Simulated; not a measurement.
**Magnetic state of Pd/1 ML Co on Pd(111), hcp site, 2 substrate layers from several starts**

Aim: find out whether Pd/1 ML Co on Pd(111), hcp site, 2 substrate layers carries moments, and which collinear order costs least.

Main program and level: unnamed code; LDA; plane-wave spin-polarised DFT, collinear, PAW, relaxation of atoms; PAW set soft_1.

### Step 1. Set-up

The cell holds 4 atoms: 3 Pd and 1 Co. Its edges and angles: a = 2.753 Å, b = 2.753 Å, c = 20.429 Å, α = 90.0°, β = 90.0°, γ = 120.0°. pseudomorphic film on the measured substrate lattice, hard-sphere layer spacings, unrelaxed, 14 A of vacuum. Vacuum lies along c.

### Step 2. A first, coarse relaxation

The free atoms are relaxed at fixed cell.

Input file input.yaml:

```yaml
crystal:
  lattice:
    - [2.752767, 0.0, 0.0]
    - [-1.376383, 2.383966, 0.0]
    - [0.0, 0.0, 20.429481]
  atoms:
    - { symbol: Pd, position: [0.0, 0.0, 0.342642] }
    - { symbol: Pd, position: [0.666667, 0.333333, 0.452661] }
    - { symbol: Co, position: [0.0, 0.0, 0.555009], spin: 2.0 }
    - { symbol: Pd, position: [0.666667, 0.333333, 0.657358] }
magnetization:
  spin_polarized: true
kpoints:
  mp_grid: { grid: [10, 10, 1] }
hamiltonian:
  xc: lda
  pseudopotentials: { kind: paw, paw: { folder: soft_1 }, xc_functional: pbe }
scf:
  occupations: { method: fermi_dirac, width: 0.1 }
  lower_state_search: "off"
relax:
  adjacent_minimum: "off"
  f_tol: 0.05
  max_steps: 40
```

Launch:

```bash
> dft run input.yaml --threads 4 --pin off --max-ram 8192MiB --backend cpu --events-out ev --progress --plain --runs-dir out
```

Numbers of over 12 decimals in the logs are rounded to 6 here.

Log:

```text
Warning: the atoms were moved onto the symmetric positions of the space group found under crystal.symmetry.tolerance 1.0e-5 (fractional; no operation is sought that the atoms, as they stand in a round, miss by more than twice it, and no atom is moved by as much as it), and the run uses the moved positions. Before a round's move an operation carried an atom to 1.38e-6 Å from where it should land, the largest such dist [...]
Engine: dft, aarch64-unknown-linux-gnu
Pseudopotentials: kind: paw
Pseudopotential: Pd, paw, valence charge 18, recommended cutoff 420 eV (normal), soft_1/Pd.paw
Pseudopotential: Co, paw, valence charge 17, recommended cutoff 420 eV (normal), soft_1/Co.paw
Functional definition: SPW92
  exchange = slater_x
  correlation = pw_c
Crystal: 4 atoms, lattice volume = 134.069 Å³
Basis set: ecut = 420 eV, 2619 PW (Γ)
Bands: 44, of which v1, the nominal top of the filled ones, is band 36 counted from 1 (35 counted from 0)
Symmetry: 6 space group operations
Space group: P3m1 (ITA 156), of the structure as read, at distance tolerance 5.1e-5 Å
Magnetic group: BNS 156.49 (UNI 1279), of the structure as read, at distance tolerance 5.1e-5 Å
k-points: 14 of 100 (time reversal used)
Non-local potential: Pd, projectors of the file, l = 0: 2, l = 1: 2, l = 2: 2, l = 3: 1
Non-local potential: Co, projectors of the file, l = 0: 3, l = 1: 2, l = 2: 3, l = 3: 1
PAW form: soft (Blöchl's): semilocal exchange-correlation on the pseudo side does not see the compensation charge
PAW frozen core: Pd, regenerated for the run's functional, and the local potential with it (the file was generated under x = pbe(κ = 0.804, μ = 0.219515), c = pbe(β = 0.066725))
PAW frozen core: Co, regenerated for the run's functional, and the local potential with it (the file was generated under x = pbe(κ = 0.804, μ = 0.219515), c = pbe(β = 0.066725))
PAW one-centre angular grid: Pd, 590 points (default); XC on 64 Gauss nodes
PAW one-centre angular grid: Co, 590 points (default); XC on 64 Gauss nodes
Initial density: superposition of atomic densities (neutral atoms: chi_scale 0, normalization atom)
Starting moments: Σ|m| = 2 μB on 1 of 4 sites
Initial wavefunctions: pseudopotential atomic-orbital guess
Functional: x = slater, c = lda
SCF iter   1: F=—  HF=-25610.590687 eV  |F-HF|=—  |Δ(HF+E_count)|=         —  Δρ=1.98e-1 (↑9.64e-2 ↓1.98e-1)  dr2=2.88e2  dr2_m=5.87e0  M=0.137 μB ∫|m|=0.213 μB  β_m=0.30  ethr=3.10e-3  ⟨swp⟩=9.0  Hψ=5459  notcnv=0
preconditioner: auto → LDOS  [metal: Δε(μ)=0.123 eV  Ē_g=7.171 eV  σ=0.100 eV  W_gap=0.29  n_scr=14 (ndim 8)  ℏωp=20.0 eV  f_vac=0.535  D(μ)=4.71/eV (n_scr^D=16)]
spin=Collinear: LDOS preconditioning applied to the charge; magnetization (m = ρ↑ − ρ↓) channel mixes plain (no charge-response kernel on spin).
SCF iter   2: F=—  HF=-25595.835865 eV  |F-HF|=—  |Δ(HF+E_count)|=    1.48e1  Δρ=4.21e-2 (↑2.25e-2 ↓4.21e-2)  dr2=5.38e0  dr2_m=4.51e-1  M=2.169 μB ∫|m|=2.200 μB  β_m=1.00  ethr=3.10e-3  ⟨swp⟩=3.6  Hψ=3078  notcnv=0  defer=24
SCF iter   3: F=—  HF=-25594.887598 eV  |F-HF|=—  |Δ(HF+E_count)|=   9.48e-1  Δρ=3.33e-2 (↑1.27e-2 ↓3.33e-2)  dr2=2.75e0  dr2_m=4.32e-1  M=2.721 μB ∫|m|=2.789 μB  β_m=1.00  ethr=3.10e-3  ⟨swp⟩=2.1  Hψ=2174  notcnv=0  defer=30
SCF iter   4: F=—  HF=-25594.692951 eV  |F-HF|=—  |Δ(HF+E_count)|=   1.95e-1  Δρ=3.19e-2 (↑7.60e-3 ↓3.19e-2)  dr2=2.85e0  dr2_m=2.91e-1  M=2.417 μB ∫|m|=2.512 μB  β_m=0.30  ethr=3.10e-3  ⟨swp⟩=2.2  Hψ=1630  notcnv=0  defer=33
SCF iter   5: F=—  HF=-25594.872118 eV  |F-HF|=—  |Δ(HF+E_count)|=   1.79e-1  Δρ=3.97e-2 (↑9.21e-3 ↓3.97e-2)  dr2=6.45e0  dr2_m=3.68e-1  M=3.012 μB ∫|m|=3.099 μB  β_m=1.00  ethr=3.10e-3  ⟨swp⟩=2.0  Hψ=1409  notcnv=0  defer=34
[...]
SCF iter  17: F=—  HF=-25594.891083 eV  |F-HF|=—  |Δ(HF+E_count)|=   1.71e-4  Δρ=4.36e-4 (↑1.32e-4 ↓4.36e-4)  dr2=8.12e-4  dr2_m=5.35e-5  M=2.853 μB ∫|m|=2.995 μB  β_m=0.82  ethr=3.66e-7  ⟨swp⟩=1.5  Hψ=1253  notcnv=0  defer=34
SCF iter  18: F=—  HF=-25594.891100 eV  |F-HF|=—  |Δ(HF+E_count)|=   1.77e-5  Δρ=1.21e-4 (↑1.21e-4 ↓3.75e-5)  dr2=2.79e-5  dr2_m=6.02e-6  M=2.854 μB ∫|m|=2.997 μB  β_m=0.91  ethr=8.80e-8  ⟨swp⟩=3.0  Hψ=4149  notcnv=0
iter 19 did not close the SCF: its close was put off for the exchange–correlation potential of the local minority spin (scf_convergence_deferred on its scf_iter line)
SCF iter  19: F=-25594.891110 eV  HF=-25594.891115 eV  |F-HF|=5.09e-6  |Δ(HF+E_count)|=   1.50e-5  Δρ=6.72e-5 (↑3.73e-5 ↓6.72e-5)  dr2=6.99e-6  dr2_m=2.77e-6  M=2.853 μB ∫|m|=2.997 μB  β_m=0.96  ethr=3.93e-8  ⟨swp⟩=3.1  Hψ=3112  notcnv=0
iter 20 did not close the SCF: its close was put off for an unfilled level that stood over its bar (scf_convergence_deferred on its scf_iter line)
SCF iter  20: F=-25594.891109 eV  HF=-25594.891119 eV  |F-HF|=1.05e-5  |Δ(HF+E_count)|=   3.75e-6  Δρ=5.48e-5 (↑4.58e-5 ↓5.48e-5)  dr2=1.10e-5  dr2_m=1.48e-7  M=2.854 μB ∫|m|=2.998 μB  β_m=0.69  ethr=9.85e-9  ⟨swp⟩=1.6  Hψ=3689  notcnv=0
iter 21 did not close the SCF: its close was put off for an unfilled level that stood over its bar (scf_convergence_deferred on its scf_iter line)
SCF iter  21: F=-25594.891116 eV  HF=-25594.891117 eV  |F-HF|=8.46e-7  |Δ(HF+E_count)|=   2.32e-6  Δρ=1.80e-5 (↑1.26e-5 ↓1.80e-5)  dr2=9.47e-7  dr2_m=6.42e-8  M=2.854 μB ∫|m|=2.998 μB  β_m=0.84  ethr=9.85e-9  ⟨swp⟩=1.5  Hψ=3136  notcnv=0
SCF iter  22: F=-25594.891116 eV  HF=-25594.891117 eV  |F-HF|=3.32e-7  |Δ(HF+E_count)|=   1.45e-7  Δρ=8.91e-6 (↑8.77e-6 ↓8.91e-6)  dr2=3.41e-7  dr2_m=1.13e-8  M=2.854 μB ∫|m|=2.998 μB  ethr=1.33e-9  ⟨swp⟩=1.3  Hψ=3239  notcnv=0
SCF 1 converged in 22 iterations: F = -25594.891116 eV  dr2 = 3.41e-7
[...]
relax step   1: F+E_penalty+E_count = -25594.89111636 eV  Δ(F+E_penalty+E_count) = +0.000e0 eV  max|allowed force component| = 8.144e-1 eV/Å  Δτ_max = 0.0000 Å  (22 SCF iters, dr2 threshold 6.25e-5 eV, accepted)
[...]
relax step   2: F+E_penalty+E_count = -25595.02070426 eV  Δ(F+E_penalty+E_count) = -1.296e-1 eV  max|allowed force component| = 2.258e-1 eV/Å  Δτ_max = 0.1714 Å  (9 SCF iters, dr2 threshold 4.15e-5 eV, accepted)
[...]
relax step   4: F+E_penalty+E_count = -25595.02351390 eV  Δ(F+E_penalty+E_count) = -1.599e-6 eV  max|allowed force component| = 2.947e-2 eV/Å  Δτ_max = 0.0000 Å  (4 SCF iters, accepted)
SCF converged after 4 iterations
Magnetization: 2.9039 μB (36.9519 up, 34.0481 down)
Absolute magnetization: 3.0397 μB (∫|ρ↑−ρ↓|, with the PAW one-centre terms)
Spin contamination: 0.1087 ħ² per cell (⟨S²⟩ above its minimum at these occupations)
Per-site moments (μB) at R_I (Å): [(0.166703, 1.128928), (0.377867, 1.035932), (2.046984, 1.035932), (0.333245, 1.038379)]
Free energy (F): -25595.023514 eV
Harris-Foulkes:  -25595.023514 eV  (|F-HF|=3.51e-8)
Internal energy: -25594.848954 eV  (E = F + TS)
E sigma→0 (E₀):  -25594.936234 eV
Entropy (-TS):   -0.174560 eV (-43.640 meV/atom)
Fermi energy:    4.753957 eV
--- Per-component energies (eV) ---
  E_band       = -1702.758343
  E_kinetic    = 1636.248179
  E_local      = -95789.431992  (includes V_loc(G=0)·N_el)
  E_nonlocal   = 1567.969622
  E_hartree    = 46682.334094
  E_xc         = -502.872542
  E_vxc        = -640.588715  (∫ρ·V_xc dr)
  E_paw        = -12557.568411  (= ΣΔE_a)
  E_vpaw       = -1841.634914  (= ΣTr[D̂ρ^β])
  E_aug_tail   = 0.000588  (compensation charges beyond the density's cutoff)
  E_ewald      = 33366.011054
  E_core_change = 2.460454  (= ΣΔE_core)
  E_smearing   = -0.174560  (= −TS)
  E_closure    = 0.000000  (closes the sum)
  Σ components = -25595.023514   (vs F -25595.023514, Δ=0.00e0)
--- Forces (eV/Å), atoms counted from 1 ---
  atom   1  Pd     0.00000000    -0.00000000     0.02485517
  atom   2  Pd     0.00000000    -0.00000000    -0.02940940
  atom   3  Co    -0.00000000     0.00000000    -0.00444870
  atom   4  Pd    -0.00000000     0.00000000     0.00926233
  max |Σ_I F_I| component: 2.59e-4 eV/Å
--- Relaxed structure (4 steps of the walk, 4 accepted, 0 SCFs on fresh bases) ---
  F+E_penalty+E_count = -25595.02351390 eV   max|allowed force component| = 2.947e-2 eV/Å
  atoms:
    - { symbol: Pd, position: [-2.7500554099022123e-17, 1.9455478811601566e-17, 0.348644] }
    - { symbol: Pd, position: [0.666667, 0.333333, 0.457704] }
    - { symbol: Co, position: [-2.784587582008388e-17, 1.8166721071810062e-17, 0.552884] }
    - { symbol: Pd, position: [0.666667, 0.333333, 0.648438] }
```

Wall time 16 s (4 threads of Arm Neoverse V2, shared host); peak memory 0.46 GiB.

Relaxation path:

```tsv
step	energy less that of the first step (eV)	largest force component (eV/Å)
1	0.0000	0.8144
2	-0.1296	0.2258
3	-0.1324	0.0297
4	-0.1324	0.0295
```

Forces are held to the 6 operations that the run works with; a distortion that breaks them can't arise in this run.

The atoms that moved most (Å):

```tsv
atom	dx	dy	dz	length
Pd4	0.000	0.000	-0.182	0.182
Pd1	0.000	0.000	0.123	0.123
Pd2	0.000	0.000	0.103	0.103
Co3	0.000	0.000	-0.043	0.043
```

The relaxed structure:

```xyz
4
Lattice="2.7528 0.0000 0.0000 -1.3764 2.3840 0.0000 0.0000 0.0000 20.4295" Properties=species:S:1:pos:R:3
Pd    0.0000    0.0000    7.1226
Pd    1.3764    0.7947    9.3507
Co    0.0000    0.0000   11.2951
Pd    1.3764    0.7947   13.2473
```

The relaxation ends 33 meV an atom lower, with a largest force component of 0.029 eV/Å.

### Step 3. Relaxation

Starting from the last geometry, the atoms are relaxed further.

input.yaml, the sections that differ from step 2:

```yaml
crystal:
  lattice:
    - [2.75276691, -2.9e-07, 0.0]
    - [-1.37638321, 2.38396622, 0.0]
    - [0.0, 0.0, 20.429481]
  atoms:
    - { symbol: Pd, position: [0.0, 0.0, 0.34864417] }
    - { symbol: Pd, position: [0.66666667, 0.33333333, 0.45770401] }
    - { symbol: Co, position: [0.0, 0.0, 0.5528837], spin: 2.0 }
    - { symbol: Pd, position: [0.66666667, 0.33333333, 0.64843812] }
kpoints:
  mp_grid: { grid: [16, 16, 1] }
relax:
  adjacent_minimum: "off"
  f_tol: 0.01
  max_steps: 60
# magnetization, hamiltonian, scf: as in step 2
```

Log:

```text
[...]
Crystal: 4 atoms, lattice volume = 134.069 Å³
Basis set: ecut = 420 eV, 2619 PW (Γ)
Bands: 44, of which v1, the nominal top of the filled ones, is band 36 counted from 1 (35 counted from 0)
Symmetry: 6 space group operations
[...]
k-points: 30 of 256 (time reversal used)
[...]
Starting moments: Σ|m| = 2 μB on 1 of 4 sites
[...]
SCF iter   1: F=—  HF=-25610.523976 eV  |F-HF|=—  |Δ(HF+E_count)|=         —  Δρ=1.97e-1 (↑9.55e-2 ↓1.97e-1)  dr2=2.75e2  dr2_m=5.84e0  M=0.176 μB ∫|m|=0.230 μB  β_m=0.30  ethr=3.10e-3  ⟨swp⟩=9.1  Hψ=11891  notcnv=0
[...]
SCF iter  12: F=—  HF=-25595.026610 eV  |F-HF|=—  |Δ(HF+E_count)|=   3.40e-3  Δρ=1.87e-4 (↑1.24e-4 ↓1.87e-4)  dr2=5.06e-5  dr2_m=2.40e-5  M=2.846 μB ∫|m|=2.972 μB  β_m=0.30  ethr=2.16e-6  ⟨swp⟩=1.4  Hψ=2840  notcnv=0  defer=67
[...]
spin-set hold released at iteration 12 (site moments contracting): the magnetisation degrees of freedom join the quasi-Newton model from the next iteration; the mixer history was flushed
SCF iter  13: F=—  HF=-25595.029282 eV  |F-HF|=—  |Δ(HF+E_count)|=   2.67e-3  Δρ=5.51e-4 (↑1.90e-4 ↓5.51e-4)  dr2=7.86e-4  dr2_m=1.37e-4  M=2.853 μB ∫|m|=2.982 μB  β_m=0.65  ethr=7.12e-8  ⟨swp⟩=2.9  Hψ=5295  notcnv=0  defer=67
[...]
SCF iter  24: F=-25595.032168 eV  HF=-25595.032168 eV  |F-HF|=6.77e-10  |Δ(HF+E_count)|=  6.91e-10  Δρ=4.85e-7 (↑2.08e-7 ↓4.85e-7)  dr2=8.52e-10  dr2_m=5.01e-11  M=2.866 μB ∫|m|=3.002 μB  ethr=2.29e-12  ⟨swp⟩=1.0  Hψ=6582  notcnv=0
SCF 1 converged in 24 iterations: F = -25595.032168 eV  dr2 = 8.52e-10
[...]
relax step   1: F+E_penalty+E_count = -25595.03216807 eV  Δ(F+E_penalty+E_count) = +0.000e0 eV  max|allowed force component| = 4.326e-2 eV/Å  Δτ_max = 0.0000 Å  (24 SCF iters, dr2 threshold 2.50e-6 eV, accepted)
[...]
relax step   2: F+E_penalty+E_count = -25595.03229004 eV  Δ(F+E_penalty+E_count) = -1.220e-4 eV  max|allowed force component| = 2.346e-2 eV/Å  Δτ_max = 0.0082 Å  (9 SCF iters, dr2 threshold 1.17e-7 eV, accepted)
[...]
relax step   3: F+E_penalty+E_count = -25595.03233646 eV  Δ(F+E_penalty+E_count) = -4.642e-5 eV  max|allowed force component| = 1.400e-3 eV/Å  Δτ_max = 0.0030 Å  (8 SCF iters, accepted)
SCF converged after 8 iterations
Magnetization: 2.8678 μB (36.9339 up, 34.0661 down)
Absolute magnetization: 3.0037 μB (∫|ρ↑−ρ↓|, with the PAW one-centre terms)
[...]
Per-site moments (μB) at R_I (Å): [(0.160795, 1.126429), (0.366956, 1.035993), (2.036811, 1.035993), (0.326468, 1.038789)]
Free energy (F): -25595.032336 eV
[...]
Internal energy: -25594.868354 eV  (E = F + TS)
E sigma→0 (E₀):  -25594.950345 eV
Entropy (-TS):   -0.163983 eV (-40.996 meV/atom)
Fermi energy:    4.756137 eV
[...]
--- Forces (eV/Å), atoms counted from 1 ---
  atom   1  Pd     0.00000000     0.00000000    -0.00020381
  atom   2  Pd     0.00000000    -0.00000000     0.00020535
  atom   3  Co     0.00000000     0.00000000    -0.00121461
  atom   4  Pd     0.00000000     0.00000000     0.00146203
  max |Σ_I F_I| component: 2.49e-4 eV/Å
--- Relaxed structure (3 steps of the walk, 3 accepted, 0 SCFs on fresh bases) ---
  F+E_penalty+E_count = -25595.03233646 eV   max|allowed force component| = 1.400e-3 eV/Å
  atoms:
    - { symbol: Pd, position: [-9.251858582419898e-18, -1.857322255254897e-17, 0.348897] }
    - { symbol: Pd, position: [0.666667, 0.333333, 0.457593] }
    - { symbol: Co, position: [-9.251858617588411e-18, -1.8475660107948835e-17, 0.552782] }
    - { symbol: Pd, position: [0.666667, 0.333333, 0.648399] }
```

Run time: 33 s. Hardware: 4 threads; peak memory 0.57 GiB; 2.1 min of CPU time.

The steps of the relaxation:

```tsv
step	energy less that of the first step (eV)	largest force component (eV/Å)
1	0.0000	0.0433
2	-0.0001	0.0235
3	-0.0002	0.0014
```

The run keeps the 6 symmetry operations that it works with, so distortions that break them were not tested.

Final coordinates:

```cif
data_structure
_symmetry_space_group_name_H-M 'P 1'
_symmetry_Int_Tables_number 1
_cell_length_a 2.7528
_cell_length_b 2.7528
_cell_length_c 20.4295
_cell_angle_alpha 90.000
_cell_angle_beta 90.000
_cell_angle_gamma 120.000
_cell_volume 134.07
loop_
_atom_site_label
_atom_site_type_symbol
_atom_site_fract_x
_atom_site_fract_y
_atom_site_fract_z
_atom_site_occupancy
Pd1 Pd 0.00000 0.00000 0.34890 1
Pd2 Pd 0.66667 0.33333 0.45759 1
Co3 Co 0.00000 0.00000 0.55278 1
Pd4 Pd 0.66667 0.33333 0.64840 1
```

From the first step to the last the energy fell by 0.000 eV, and the largest move was 0.005 Å (Pd1).

(Part 1 of 2 ends here.)

[Logs and program files are shortened in this print: banners, set-up blocks, solver, clock and traceback lines can be left out without a mark of their own.]

[Logs are printed without paths, hosts, clocks, repeated set-up lines and the standing remarks that a program may print on its own settings, such as how far it seeks lower states.]

[Hosts, paths, dates, database ids (printed as entryN), source tags and the programs' standing remarks are cut or masked in the printed files.]

[Where a cell is said to come from a database of computed structures, the database is the Materials Project.]
